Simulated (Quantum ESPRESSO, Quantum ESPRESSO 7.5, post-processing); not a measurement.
# 2H-MoSSe, 1 layer: a series in the field along the normal

What law, if any, do the results for 2H-MoSSe, 1 layer follow against the field along the normal?

Calculated with Quantum ESPRESSO 7.5; plane-wave DFT, PBE, PseudoDojo fully relativistic norm-conserving pseudopotentials (geometry by pw.x at PBE-D3(BJ), GBRV ultrasoft).

Report form: the programs' logs are mostly left out.

## Step 1: The structure

The cell holds 3 atoms: 1 Se, 1 Mo and 1 S. Its edges and angles: a = 3.250 Å, b = 3.250 Å, c = 20.393 Å, α = 90.0°, β = 90.0°, γ = 120.0°. It derives from MoSSe. Vacuum lies along c.

Set-up: Cell and atoms are relaxed without a field with a D3(BJ) correction and then held. Sawtooth field with dipole correction, 17 Å of vacuum in the starting cell, Fermi-Dirac smearing of 0.002 Ry; bands along a path at each field. Spin-orbit coupling with fully relativistic files.

Members -0.1, 0.2 and -0.2 took the same steps and show in the table alone.

This sheet is a model structure: its symmetry is held, and its stability is not tested here.

## Step 2: Relaxing cell and ions of the reference

What the set-up leaves free in this member is relaxed.

File ref.relax.in:

```
&control
  prefix = 'ref.relax'
  outdir = './out'
  pseudo_dir = './pseudo'
  nstep = 80
  forc_conv_thr = 0.0004
  calculation = 'vc-relax'
  etot_conv_thr = 1e-06
/
&system
  ibrav = 0
  nat = 3
  ntyp = 3
  ecutwfc = 50
  ecutrho = 250
  vdw_corr = 'grimme-d3'
  dftd3_version = 4
  occupations = 'smearing'
  smearing = 'fd'
  degauss = 0.004
/
&electrons
  conv_thr = 1e-09
  mixing_beta = 0.4
  electron_maxstep = 120
  mixing_mode = 'plain'
/
&ions
/
&cell
  cell_dofree = '2Dxy'
  press_conv_thr = 0.3
/
ATOMIC_SPECIES
  Se  78.9710  se_pbe_v1.uspp.F.UPF
  Mo  95.9500  mo_pbe_v1.uspp.F.UPF
  S   32.0600  s_pbe_v1.4.uspp.F.UPF
CELL_PARAMETERS angstrom
  3.25000000000000 0.00000000000000 0.00000000000000
  -1.62500000000000 2.81458256229943 0.00000000000000
  0.00000000000000 0.00000000000000 20.39307137824131
ATOMIC_POSITIONS crystal
  Se  0.333333333300 0.666666666700 0.416808230715
  Mo  0.000000000000 0.000000000000 0.505486656471
  S   0.333333333300 0.666666666700 0.583191769285
K_POINTS automatic
  12 12 1 0 0 0
```

Launch:

```bash
OMP_NUM_THREADS=1 mpirun -n 4 pw.x -nk 4 -in ref.relax.in > ref.relax.out
```

The job ended after 2.8 min (4 MPI ranks of Arm Neoverse V1, shared host; peak memory 0.69 GiB).

Relaxation path:

```
step  energy less that of the first step (eV)  largest force (eV/Å)  volume (Å³)
   1                                   0.0000                1.5485       186.54
   2                                  -0.0789                0.9997       185.29
   3                                  -0.1286                0.3536       183.83
   4                                  -0.1362                0.0552       182.92
   5                                  -0.1363                0.0064       182.96
   6                                  -0.1363                0.0036       182.94
   7                                  -0.1363                0.0045       182.92
   8                                  -0.1362                0.0048       182.92
```

| cell as run | before | after | change |
| --- | --- | --- | --- |
| a (Å) | 3.250 | 3.218 | -1.0 % |
| b (Å) | 3.250 | 3.218 | -1.0 % |

The atoms that moved most (Å, along periodic axes as changes of fractional coordinates times the final cell, across vacuum about the mean position):

| atom | dx | dy | dz | length |
| --- | --- | --- | --- | --- |
| Se1 | 0.000 | 0.000 | 0.085 | 0.085 |
| S3 | 0.000 | 0.000 | -0.069 | 0.069 |
| Mo2 | 0.000 | 0.000 | -0.016 | 0.016 |

The relaxed structure:

```xyz
3
Lattice="3.2182 0.0000 0.0000 -1.6091 2.7871 0.0000 0.0000 0.0000 20.3931" Properties=species:S:1:pos:R:3
Se    0.0000    1.8581    8.5845
Mo    0.0000    0.0000   10.2928
S     0.0000    1.8581   11.8242
```

 The last row is no step: it is a fresh SCF in the final cell with a new plane-wave basis, +0 meV from the row before.

Numbers from this step:

| Quantity | Value |
| --- | --- |
| free energy | -2820.2416 eV |
| Fermi energy | 0.1516 eV |

## Step 3: SCF with pw.x, 0 V/Å

The self-consistent run of this member.

Level of this step: plane-wave DFT, PBE, PseudoDojo fully relativistic norm-conserving pseudopotentials (Quantum ESPRESSO 7.5).

File m0.scf.in:

```
&control
  prefix = 'm0.scf'
  outdir = './out'
  pseudo_dir = './pseudo'
  calculation = 'scf'
  tprnfor = .true.
  tefield = .true.
  dipfield = .true.
/
&system
  ibrav = 0
  nat = 3
  ntyp = 3
  ecutwfc = 78
  ecutrho = 312
  occupations = 'smearing'
  smearing = 'fd'
  degauss = 0.002
  edir = 3
  emaxpos = 0.97
  eopreg = 0.04
  eamp = 0.0
  noncolin = .true.
  lspinorb = .true.
  nbnd = 42
/
&electrons
  conv_thr = 1e-09
  mixing_beta = 0.4
  electron_maxstep = 120
  mixing_mode = 'plain'
/
ATOMIC_SPECIES
  Se  78.9710  Se.dojo-fr-pbe-0.4-standard.upf
  Mo  95.9500  Mo.dojo-fr-pbe-0.4-standard.upf
  S   32.0600  S.dojo-fr-pbe-0.4-standard.upf
CELL_PARAMETERS angstrom
  3.21824305600000 0.00000000000000 0.00000000000000
  -1.60912152800000 2.78708024200000 0.00000000000000
  0.00000000000000 0.00000000000000 20.39307137800000
ATOMIC_POSITIONS crystal
  Se  0.333333333300 0.666666666700 0.420951816100
  Mo  0.000000000000 0.000000000000 0.504718729100
  S   0.333333333300 0.666666666700 0.579816111300
K_POINTS automatic
  6 6 1 0 0 0
```

Launch:

```bash
OMP_NUM_THREADS=1 mpirun -n 4 pw.x -nk 2 -in m0.scf.in > m0.scf.out
```

Run time: 2.8 min. Hardware: 4 MPI ranks; peak memory 1.1 GiB; 11 min of CPU time.

This step gave:

* free energy: -5513.2610 eV
* Fermi energy: 0.6804 eV
* dipole along the normal: -0.03666 e·Å
* valence top, on the run's zero: -0.1934 eV
* conduction bottom, on the run's zero: 1.379 eV
* gap by band count: 1.572 eV

## Step 4: Potential by pp.x, 0 V/Å

plot_num = 11 writes the bare and Hartree potential, from which vacuum levels or, in a crystal, the mean potential are read.

File m0.pot.in:

```
&inputpp
  prefix = 'm0.scf'
  outdir = './out'
  filplot = 'm0.pot.dat'
  plot_num = 11
/
```

Launch:

```bash
OMP_NUM_THREADS=1 mpirun -n 4 pp.x -in m0.pot.in > m0.pot.out
```

It took 1 s on 4 MPI ranks; peak memory 0.09 GiB; 3.7 s of CPU time.

This step gave:

```
slope of the potential above                                          : 1.73e-5 eV/Å
upper vacuum line continued to the top atoms, over the valence top    : 5.911 eV
slope of the potential below                                          : -2.53e-5 eV/Å
lower vacuum line continued to the bottom atoms, over the valence top : 5.171 eV
vacuum level at the upper face over the valence top of the mesh       : 5.911 eV
vacuum level at the lower face over the valence top of the mesh       : 5.171 eV
```

Electrostatic potential energy of an electron, with the sawtooth; zero at the highest filled level of the SCF mesh. Table of potential energy, planar mean by z:

| z (Å) | potential energy, planar mean (eV) |
| --- | --- |
| 0 | 5.36 |
| 1 | 5.17 |
| 2 | 5.17 |
| 3 | 5.17 |
| 4 | 5.17 |
| 5 | 5.17 |
| 6 | 5.15 |
| 7 | 4.68 |
| 8 | -4.17 |
| 9 | -9.26 |
| 10 | -22.3 |
| 11 | -7.06 |
| 12 | -11.2 |
| 13 | 4.67 |
| 14 | 5.86 |
| 15 | 5.91 |
| 16 | 5.91 |
| 17 | 5.91 |
| 18 | 5.91 |
| 19 | 5.91 |
| 20 | 5.71 |

## Step 5: Bands along a path, 0 V/Å

Bands along a path place the edges.

m0.bands.in is the input of step 3 with these lines changed:

```diff
@@ -1,7 +1,6 @@
 &control
-  prefix = 'm0.scf'
+  prefix = 'm0.bands'
   outdir = './out'
   pseudo_dir = './pseudo'
-  calculation = 'scf'
-  tprnfor = .true.
+  calculation = 'bands'
   tefield = .true.
@@ -27,6 +26,6 @@
 &electrons
-  conv_thr = 1e-09
+  conv_thr = 1e-07
   mixing_beta = 0.4
   electron_maxstep = 120
-  mixing_mode = 'plain'
+  mixing_mode = 'local-TF'
 /
@@ -44,3 +43,7 @@
   S   0.333333333300 0.666666666700 0.579816111300
-K_POINTS automatic
-  6 6 1 0 0 0
+K_POINTS crystal_b
+4
+  0.0000000000 0.0000000000 0.0000000000 10
+  0.5000000000 0.0000000000 0.0000000000 10
+  0.3333333333 0.3333333333 0.0000000000 10
+  0.0000000000 0.0000000000 0.0000000000 1
```

Launch:

```bash
cp -r out/m0.scf.save out/m0.bands.save
cp out/m0.scf.xml out/m0.bands.xml
OMP_NUM_THREADS=1 mpirun -n 4 pw.x -nk 4 -in m0.bands.in > m0.bands.out
```

The job ended after 2.7 min (4 MPI ranks; peak memory 0.87 GiB).

Numbers from this step:

```
valence top, on the run's zero : -0.1935 eV
```

Band numbers count within the set of bands kept for display. Electronic bands along the path, in eV, zero at the highest filled level of the SCF mesh; v1 is the highest filled band, c1 the lowest empty one:

| point | v4 | v3 | v2 | v1 | c1 | c2 | c3 | c4 |
| --- | --- | --- | --- | --- | --- | --- | --- | --- |
| Γ | -1.17 | -1.17 | -0.16 | -0.16 | 2.74 | 2.74 | 2.84 | 2.84 |
| halfway | -1.42 | -1.40 | -0.77 | -0.76 | 1.83 | 1.86 | 2.30 | 2.31 |
| M | -0.80 | -0.80 | -0.69 | -0.69 | 2.09 | 2.09 | 2.50 | 2.50 |
| halfway | -2.00 | -1.99 | -0.38 | -0.25 | 1.95 | 1.99 | 2.72 | 2.85 |
| K | -2.24 | -2.22 | -0.17 | 0.00 | 1.57 | 1.59 | 2.73 | 2.74 |
| halfway | -1.31 | -1.19 | -0.71 | -0.65 | 1.63 | 1.64 | 2.26 | 2.31 |
| Γ | -1.17 | -1.17 | -0.16 | -0.16 | 2.74 | 2.74 | 2.84 | 2.84 |

Along this path the valence top lies at K and the conduction bottom at K.

## Step 6: Self-consistent run, 0.1 V/Å

m1.scf.in is the input of step 3 with these lines changed:

```diff
@@ -1,3 +1,3 @@
 &control
-  prefix = 'm0.scf'
+  prefix = 'm1.scf'
   outdir = './out'
@@ -21,3 +21,3 @@
   eopreg = 0.04
-  eamp = 0.0
+  eamp = 0.00194469
   noncolin = .true.
@@ -31,2 +31,3 @@
   mixing_mode = 'plain'
+  startingpot = 'file'
 /
```

Launch:

```bash
cp -r out/m0.scf.save out/m1.scf.save
OMP_NUM_THREADS=1 mpirun -n 4 pw.x -nk 2 -in m1.scf.in > m1.scf.out
```

Wall time 2.7 min (4 MPI ranks); peak memory 1.1 GiB; 11 min of CPU time.

This step gave:

```
free energy                          : -5513.2587 eV
Fermi energy                         : 0.6865 eV
dipole along the normal              : -0.01003 e·Å
valence top, on the run's zero       : -0.1845 eV
conduction bottom, on the run's zero : 1.388 eV
gap by band count                    : 1.573 eV
```

## Step 7: Ground state, 0.3 V/Å

m5.scf.in is the input of step 6 with these lines changed:

```diff
@@ -1,3 +1,3 @@
 &control
-  prefix = 'm1.scf'
+  prefix = 'm5.scf'
   outdir = './out'
@@ -21,3 +21,3 @@
   eopreg = 0.04
-  eamp = 0.00194469
+  eamp = 0.00583407
   noncolin = .true.
```

Launch:

```bash
cp -r out/m0.scf.save out/m5.scf.save
OMP_NUM_THREADS=1 mpirun -n 4 pw.x -nk 2 -in m5.scf.in > m5.scf.out
```

Wall time 2.9 min (4 MPI ranks); peak memory 1.1 GiB; 12 min of CPU time.

Numbers from this step:

```
free energy                          : -5513.2620 eV
Fermi energy                         : 0.6955 eV
dipole along the normal              : 0.04299 e·Å
valence top, on the run's zero       : -0.1694 eV
conduction bottom, on the run's zero : 1.404 eV
gap by band count                    : 1.574 eV
```

## Step 8: SCF with pw.x, 0.4 V/Å

m6.scf.in is the input of step 7 with these lines changed:

```diff
@@ -1,3 +1,3 @@
 &control
-  prefix = 'm5.scf'
+  prefix = 'm6.scf'
   outdir = './out'
@@ -21,3 +21,3 @@
   eopreg = 0.04
-  eamp = 0.00583407
+  eamp = 0.00777876
   noncolin = .true.
```

Launch:

```bash
cp -r out/m0.scf.save out/m6.scf.save
OMP_NUM_THREADS=1 mpirun -n 4 pw.x -nk 2 -in m6.scf.in > m6.scf.out
```

Wall time 3.1 min (4 MPI ranks); peak memory 1.1 GiB; 12 min of CPU time.

This step gave:

```
free energy                          : -5513.2676 eV
Fermi energy                         : 0.6984 eV
dipole along the normal              : 0.06966 e·Å
valence top, on the run's zero       : -0.1632 eV
conduction bottom, on the run's zero : 1.411 eV
```

## Step 9: The series side by side

The series in one table, energies over the lowest:

```csv
the field along the normal,dipole (e Å),gap along the path (eV),"upper vacuum line at the top atoms, over the zero (eV)","lower vacuum line at the bottom atoms, over the zero (eV)",energy (eV)
-0.2 V/Å,-0.08975,1.571,6.108,4.945,0.0000
-0.1 V/Å,-0.06319,1.572,6.009,5.058,0.0076
0 V/Å,-0.03666,1.572,5.911,5.171,0.0126
0.1 V/Å,-0.01004,1.573,5.813,5.287,0.0150
0.2 V/Å,0.01649,1.573,5.718,5.402,0.0147
0.3 V/Å,0.04299,1.574,5.624,5.519,0.0117
0.4 V/Å,0.06966,1.574,5.53,5.639,0.0060
```

## Step 10: The arithmetic

4πα/A = 180.95 × 0.2658 e Å²/V / 8.970 Å² = 5.36 Å.

In linear response the energy changes by −(p₀ + p)E/2: at 0.2 V/Å, −(-0.0367 + 0.0165) × 0.2/2 = 0.0020 eV; the runs give 0.0020 eV.

## Step 11: What came out

| Property | Result |
| --- | --- |
| 4πα/A from the weak fields | 5.36 Å |
| gap along the path, at -0.2 V/Å and at 0.4 V/Å | 1.57, 1.57 eV |
| upper vacuum line at the top atoms, over the zero, at -0.2 V/Å and at 0.4 V/Å | 6.11, 5.53 eV |
| lower vacuum line at the bottom atoms, over the zero, at -0.2 V/Å and at 0.4 V/Å | 4.95, 5.64 eV |

What this shows: The series holds 7 members; 4πα/A from the weak fields: 5.36 Å (PBE, PseudoDojo fully relativistic norm-conserving). The strongest fields leave the weak-field line by 0.1 % of the induced dipole. From -0.2 V/Å to 0.4 V/Å the gap along the path stays within 0.003 eV. From -0.2 V/Å to 0.4 V/Å the upper vacuum line at the top atoms, over the zero falls from 6.11 to 5.53 eV. From -0.2 V/Å to 0.4 V/Å the lower vacuum line at the bottom atoms, over the zero rises from 4.95 to 5.64 eV. Ions are held; semilocal gaps are too small; in strong fields empty levels can belong to the vacuum.

[Logs are printed without paths, hosts, clocks, repeated set-up lines and the standing remarks that a program may print on its own settings, such as how far it seeks lower states.]

[Hosts, paths, dates, database ids (printed as entryN), source tags and the programs' standing remarks are cut or masked in the printed files.]

[Maps of the electrostatic potential energy from the unnamed code leave out the sawtooth potential of an applied field or a dipole correction, so their vacuum need not be flat; planar profiles and work functions include it.]
